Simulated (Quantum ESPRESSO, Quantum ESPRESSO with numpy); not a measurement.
# Band extrema and thermoelectric coefficients of KScS2 (invented, CuAu-ordered zincblende type), part 6 of 7

Aim: where do the bands of KScS2 (invented, CuAu-ordered zincblende type) have their extrema, how heavy are electrons and holes, and what Seebeck coefficient follows?

Quantum ESPRESSO 7.5; DFT PBE, scalar-relativistic, plane waves, GBRV ultrasoft pseudopotentials.

So far, gap on the ground-state mesh (eV): step 2 (a first look on a coarse mesh) 1.75; step 3 (relaxing the structure) 2.63. The relaxed cell has a = 4.134, c = 7.229 Å (conventional setting).

### Step 7. Curvature at the band edges

The curvature is taken from levels at small steps around each extremum, in 13 directions and at two step lengths.

The input, bands.in:

```
 &control
  verbosity = 'high'
    calculation='bands',
    prefix='x',
    outdir='./tmp',
    pseudo_dir='./pseudo',
 /
 &system
  nbnd = 26
    ibrav=0,
    nat=4,
    ntyp=3,
    ecutwfc=40.0,
    ecutrho=240.0,
    occupations='fixed',
 /
 &electrons
  diago_full_acc = .true.
  diago_thr_init = 1.0d-9
    conv_thr=1.0d-12,
    mixing_beta=0.7,
    electron_maxstep=100,
 /
ATOMIC_SPECIES
 K      39.0983  K.upf
 Sc     44.9559  Sc.upf
 S      32.0600  S.upf
CELL_PARAMETERS angstrom
     4.133675339    0.000000000    0.000000000
     0.000000000    4.133675339    0.000000000
     0.000000000    0.000000000    7.229080863
ATOMIC_POSITIONS crystal
 K      0.000000000   0.000000000   0.000000000
 Sc     0.500000000   0.500000000   0.500000000
 S      0.000000000   0.500000000   0.313991545
 S      0.500000000   0.000000000   0.686008455
K_POINTS crystal
 212
  -0.500000000 -0.500000000 -0.500000000 1
  -0.473684205 -0.500000000 -0.500000000 1
  -0.500000000 -0.473684205 -0.500000000 1
  -0.500000000 -0.500000000 -0.453978242 1
  -0.481391923 -0.481391923 -0.500000000 1
  -0.481391923 -0.518608077 -0.500000000 1
  -0.481391923 -0.500000000 -0.467457703 1
  -0.481391923 -0.500000000 -0.532542297 1
      [... 204 more points cut here ...]
```

Run with:

```console
$ OMP_NUM_THREADS=1 mpirun -n 4 pw.x -nk 4 -in bands.in > bands.out
```

Log:

```text
[banner, memory and clock lines left out]
Program PWSCF v.7.5

     Atomic positions and unit cell read from directory:
     ./tmp/x.save/

     Message from routine setup:
     using ibrav=0 with symmetry is DISCOURAGED, use correct ibrav instead

     G-vector sticks info

     bravais-lattice index     =            0
     lattice parameter (alat)  =       7.8115  a.u.
     unit-cell volume          =     833.5898 (a.u.)^3
     number of atoms/cell      =            4
     number of atomic types    =            3
     number of electrons       =        32.00
     number of Kohn-Sham states=           26
     kinetic-energy cutoff     =      40.0000  Ry
     charge density cutoff     =     240.0000  Ry
     Exchange-correlation=  SLA  PW   PBX  PBC
                           (   1   4   3   4   0   0   0)

     celldm(1)=   7.811514  celldm(2)=   0.000000  celldm(3)=   0.000000
     celldm(4)=   0.000000  celldm(5)=   0.000000  celldm(6)=   0.000000

     crystal axes: (cart. coord. in units of alat)
               a(1) = (   1.000000   0.000000   0.000000 )
               a(2) = (   0.000000   1.000000   0.000000 )
               a(3) = (   0.000000   0.000000   1.748826 )

     reciprocal axes: (cart. coord. in units 2 pi/alat)
               b(1) = (  1.000000  0.000000  0.000000 )
               b(2) = (  0.000000  1.000000  0.000000 )
               b(3) = (  0.000000  0.000000  0.571812 )

     PseudoPot. # 1 for K  read from file:
     ./pseudo/K.upf
     Pseudo is Ultrasoft + core correction, Zval =  9.0
     Using radial grid of  841 points,  6 beta functions with:
                l(1) =   0
                l(2) =   0
                l(3) =   1
                l(4) =   1
                l(5) =   2
                l(6) =   2
     Q(r) pseudized with  6 coefficients,  rinner =    1.500   1.500   1.500
                                                       1.500   1.500

     PseudoPot. # 2 for Sc read from file:
     ./pseudo/Sc.upf
     Pseudo is Ultrasoft + core correction, Zval = 11.0
     Using radial grid of  849 points,  6 beta functions with:
                l(1) =   0
                l(2) =   0
                l(3) =   1
                l(4) =   1
                l(5) =   2
                l(6) =   2
     Q(r) pseudized with  6 coefficients,  rinner =    1.200   1.200   1.200
                                                       1.200   1.200

     PseudoPot. # 3 for S  read from file:
     ./pseudo/S.upf
     Pseudo is Ultrasoft + core correction, Zval =  6.0
     Using radial grid of  907 points,  6 beta functions with:
                l(1) =   0
                l(2) =   0
                l(3) =   1
                l(4) =   1
                l(5) =   2
                l(6) =   2
     Q(r) pseudized with  8 coefficients,  rinner =    1.300   1.300   1.300
                                                       1.300   1.300

     atomic species   valence    mass     pseudopotential
     K                 9.00    39.09830     K ( 1.00)
     Sc               11.00    44.95590     Sc( 1.00)
     S                 6.00    32.06000     S ( 1.00)

      8 Sym. Ops. (no inversion) found

   Cartesian axes

     site n.     atom                  positions (alat units)
         1        K      tau(   1) = (   0.0000000   0.0000000   0.0000000  )
         2        Sc     tau(   2) = (   0.5000000   0.5000000   0.8744132  )
         3        S      tau(   3) = (   0.0000000   0.5000000   0.5491167  )
         4        S      tau(   4) = (   0.5000000   0.0000000   1.1997097  )

   Crystallographic axes

     site n.     atom                  positions (cryst. coord.)
         1        K      tau(   1) = (  0.0000000  0.0000000  0.0000000  )
         2        Sc     tau(   2) = (  0.5000000  0.5000000  0.5000000  )
         3        S      tau(   3) = (  0.0000000  0.5000000  0.3139915  )
         4        S      tau(   4) = (  0.5000000  0.0000000  0.6860085  )

     number of k points=   212
                       cart. coord. in units 2pi/alat
        k(    1) = (  -0.5000000  -0.5000000  -0.2859060), wk =   0.0094340
        k(    2) = (  -0.4736842  -0.5000000  -0.2859060), wk =   0.0094340
        k(    3) = (  -0.5000000  -0.4736842  -0.2859060), wk =   0.0094340
        k(    4) = (  -0.5000000  -0.5000000  -0.2595902), wk =   0.0094340
        k(    5) = (  -0.4813919  -0.4813919  -0.2859060), wk =   0.0094340
        k(    6) = (  -0.4813919  -0.5186081  -0.2859060), wk =   0.0094340
        [...]

                       cryst. coord.
        k(    1) = (  -0.5000000  -0.5000000  -0.5000000), wk =   0.0094340
        k(    2) = (  -0.4736842  -0.5000000  -0.5000000), wk =   0.0094340
        k(    3) = (  -0.5000000  -0.4736842  -0.5000000), wk =   0.0094340
        k(    4) = (  -0.5000000  -0.5000000  -0.4539782), wk =   0.0094340
        k(    5) = (  -0.4813919  -0.4813919  -0.5000000), wk =   0.0094340
        k(    6) = (  -0.4813919  -0.5186081  -0.5000000), wk =   0.0094340
        [...]

     Dense  grid:    52347 G-vectors     FFT dimensions: (  40,  40,  72)

     Smooth grid:    28527 G-vectors     FFT dimensions: (  32,  32,  60)

     Dynamical RAM for                 wfc:       1.41 MB

     Dynamical RAM for     wfc (w. buffer):       1.41 MB

     Dynamical RAM for           str. fact:       2.40 MB

     Dynamical RAM for           local pot:       0.00 MB

     Dynamical RAM for          nlocal pot:       3.91 MB

     Dynamical RAM for                qrad:       3.73 MB

     Dynamical RAM for          rho,v,vnew:       5.03 MB

     Dynamical RAM for           G-vectors:       3.21 MB

     Dynamical RAM for          h,s,v(r/c):       0.12 MB

     Dynamical RAM for          <psi|beta>:       0.03 MB

     Dynamical RAM for                 psi:       2.83 MB

     Dynamical RAM for                hpsi:       2.83 MB

     Dynamical RAM for                spsi:       2.83 MB

     Dynamical RAM for      wfcinit/wfcrot:       2.84 MB

     Dynamical RAM for           addusdens:      38.14 MB

     Check: negative core charge=   -0.000002

     The potential is recalculated from file :
     ./tmp/x.save/charge-density

     Starting wfcs are   29 randomized atomic wfcs

     Band Structure Calculation
     Davidson diagonalization with overlap

     Computing kpt #:     1  of    53 on this pool

     Computing kpt #:     2  of    53 on this pool

     Computing kpt #:     3  of    53 on this pool

     Computing kpt #:     4  of    53 on this pool

     Computing kpt #:     5  of    53 on this pool

     Computing kpt #:     6  of    53 on this pool

     Computing kpt #:     7  of    53 on this pool

     Computing kpt #:     8  of    53 on this pool

     Computing kpt #:     9  of    53 on this pool

     Computing kpt #:    10  of    53 on this pool

     Computing kpt #:    11  of    53 on this pool

     Computing kpt #:    12  of    53 on this pool

     Computing kpt #:    13  of    53 on this pool

     Computing kpt #:    14  of    53 on this pool

     Computing kpt #:    15  of    53 on this pool

     Computing kpt #:    16  of    53 on this pool

[...]
Computing kpt #:    46  of    53 on this pool

     Computing kpt #:    47  of    53 on this pool

     Computing kpt #:    48  of    53 on this pool

     Computing kpt #:    49  of    53 on this pool

     Computing kpt #:    50  of    53 on this pool

     Computing kpt #:    51  of    53 on this pool

     Computing kpt #:    52  of    53 on this pool

     Computing kpt #:    53  of    53 on this pool

     ethr =  1.00E-09,  avg # of iterations = 87.8

     End of band structure calculation

          k =-0.5000-0.5000-0.2859 (  3536 PWs)   bands (ev):

   -45.6211 -26.0521 -24.3125 -24.2354 -24.2354  -9.7341  -9.7341  -9.4872
    -7.3353  -7.3353   0.7157   1.2394   1.4046   2.2080   2.2080   2.3936
     5.4805   5.4805   6.2693   6.2920   7.0770   8.9665   9.2748   9.2748
    11.5858  11.5858

          k =-0.4737-0.5000-0.2859 (  3540 PWs)   bands (ev):

   -45.6211 -26.0522 -24.3125 -24.2354 -24.2352  -9.7343  -9.7331  -9.4876
    -7.3366  -7.3359   0.7171   1.2422   1.4047   2.2020   2.2022   2.3991
     5.4824   5.4863   6.2725   6.3053   7.0770   8.9604   9.2762   9.2793
    11.5426  11.5860

          k =-0.5000-0.4737-0.2859 (  3540 PWs)   bands (ev):

   -45.6211 -26.0522 -24.3125 -24.2354 -24.2352  -9.7343  -9.7331  -9.4876
    -7.3366  -7.3359   0.7171   1.2422   1.4047   2.2020   2.2022   2.3991
     5.4824   5.4863   6.2725   6.3053   7.0770   8.9604   9.2762   9.2793
    11.5426  11.5860

          k =-0.5000-0.5000-0.2596 (  3552 PWs)   bands (ev):

   -45.6211 -26.0521 -24.3125 -24.2354 -24.2354  -9.7342  -9.7342  -9.4875
    -7.3353  -7.3353   0.7138   1.2349   1.4069   2.2077   2.2077   2.4006
     5.4808   5.4808   6.2583   6.3072   7.0725   8.9506   9.2724   9.2724
    11.5940  11.5940

     [... levels at further points cut ...]
          k =-0.4696-0.5304-0.0304 (  3541 PWs)   bands (ev):

   -45.6212 -26.0523 -24.3126 -24.2351 -24.2351  -9.7330  -9.7330  -9.4881
    -7.3399  -7.3345   0.6413   1.0761   1.5041   2.1856   2.1905   2.6904
     5.4953   5.5069   6.2181   6.6249   6.8659   8.2713   9.1816   9.1885
    11.7255  11.9749

     XML data file, pseudopotentials, collected wavefunctions
```

Run time: 83 s. Hardware: 4 MPI ranks of Arm Neoverse V2, shared host; peak memory 0.09 GiB; 5.5 min of CPU time.

Numbers from this step:

```yaml
gap: 2.633 eV
least_direct_gap_at_the_extrema: 2.793 eV
```

Principal masses from central differences at 0.008 and 0.03 1/Å; none where several bands meet, where no mass tensor could be fitted or where the gap at the point is too small for a parabola; 0.04 and 0.08 1/Å away from Γ, extrapolated to zero step, since the plane-wave count jumps with k. Band extrema:

| band | point | k1 | k2 | k3 | valleys in the zone | degeneracy | E - E_VBM (eV) | direct gap there (eV) | m1 (m_e) | m2 (m_e) | m3 (m_e) | DOS mass of one valley (m_e) | conductivity mass (m_e) | non-parabolicity (1/eV) |
| --- | --- | --- | --- | --- | --- | --- | --- | --- | --- | --- | --- | --- | --- | --- |
| conduction | A | -0.5 | -0.5 | -0.5 | 1 | 2 | 2.633 | 3.087 | - | - | - | - | - | - |
| conduction | Z | 0 | 0 | -0.5 | 1 | 1 | 3.113 | 3.131 | 4.45 | 4.45 | 4.65 | 4.51 | 4.51 | - |
| valence | Γ | 0 | 0 | 0 | 1 | 2 | 0 | 3.235 | - | - | - | - | - | - |
| valence | M | -0.5 | -0.5 | 0 | 1 | 1 | -0.1477 | 2.793 | 1.03 | 11.8 | 11.8 | 5.25 | 2.63 | - |

Cartesian directions of the cell. Directional masses, by row:

| band | point | branch from the edge | offset from the edge (eV) | m along 100 (m_e) | m along 010 (m_e) | m along 001 (m_e) | m along 110 (m_e) | m along 101 (m_e) | m along 011 (m_e) | m along 111 (m_e) |
| --- | --- | --- | --- | --- | --- | --- | --- | --- | --- | --- |
| conduction | A | 1 | 0 | 3.41 | 3.41 | 24.3 | 1.98 | 5.97 | 5.97 | 2.85 |
| conduction | A | 2 | 0 | 1.05 | 1.05 | 24.3 | 1.35 | 2 | 2 | 1.96 |
| conduction | Z | 1 | 0 | 4.45 | 4.45 | 4.66 | 4.45 | 4.54 | 4.54 | 4.52 |
| valence | Γ | 1 | 0 | 9.68 | 9.68 | 16 | 4.39 | 12.1 | 12.1 | 5.79 |
| valence | Γ | 2 | 0 | 0.597 | 0.597 | 16 | 0.643 | 1.15 | 1.15 | 0.946 |
| valence | M | 1 | 0 | 11.7 | 11.7 | 1.03 | 11.9 | 1.89 | 1.89 | 2.63 |

Band alignment, in eV, zero at the valence-band maximum:

|  | energy (eV) |
| --- | --- |
| conduction A | 2.63 |
| conduction A | 2.63 |
| conduction Z | 3.11 |
| valence Γ | 0.00 |
| valence Γ | 0.00 |
| valence M | -0.15 |

The refined gap is 2.633 eV, within a few meV of the value on the ground-state mesh.

### Step 8. Transport from the interpolated bands

The bands are interpolated by star functions and summed on a fine mesh. With rigid bands and one relaxation time τ, the Seebeck coefficient is free of τ and the conductivities scale with it.

This step: DFT PBE, scalar-relativistic, plane waves, GBRV ultrasoft pseudopotentials (Quantum ESPRESSO with numpy post-processing).

This step gave:

- hole density-of-states mass at 300 K: 10.9 m_e, all valleys
- electron density-of-states mass at 300 K: 6.79 m_e, all valleys; rough where light
- gap used: 2.633 eV

(Continued in part 7 of 7.)

[Launcher and loader lines and one remark on files are left out of these logs.]

[Logs are printed without paths, hosts, clocks, repeated set-up lines and the standing remarks that a program may print on its own settings, such as how far it seeks lower states.]

[Hosts, paths, dates, database ids (printed as entryN), source tags and the programs' standing remarks are cut or masked in the printed files.]
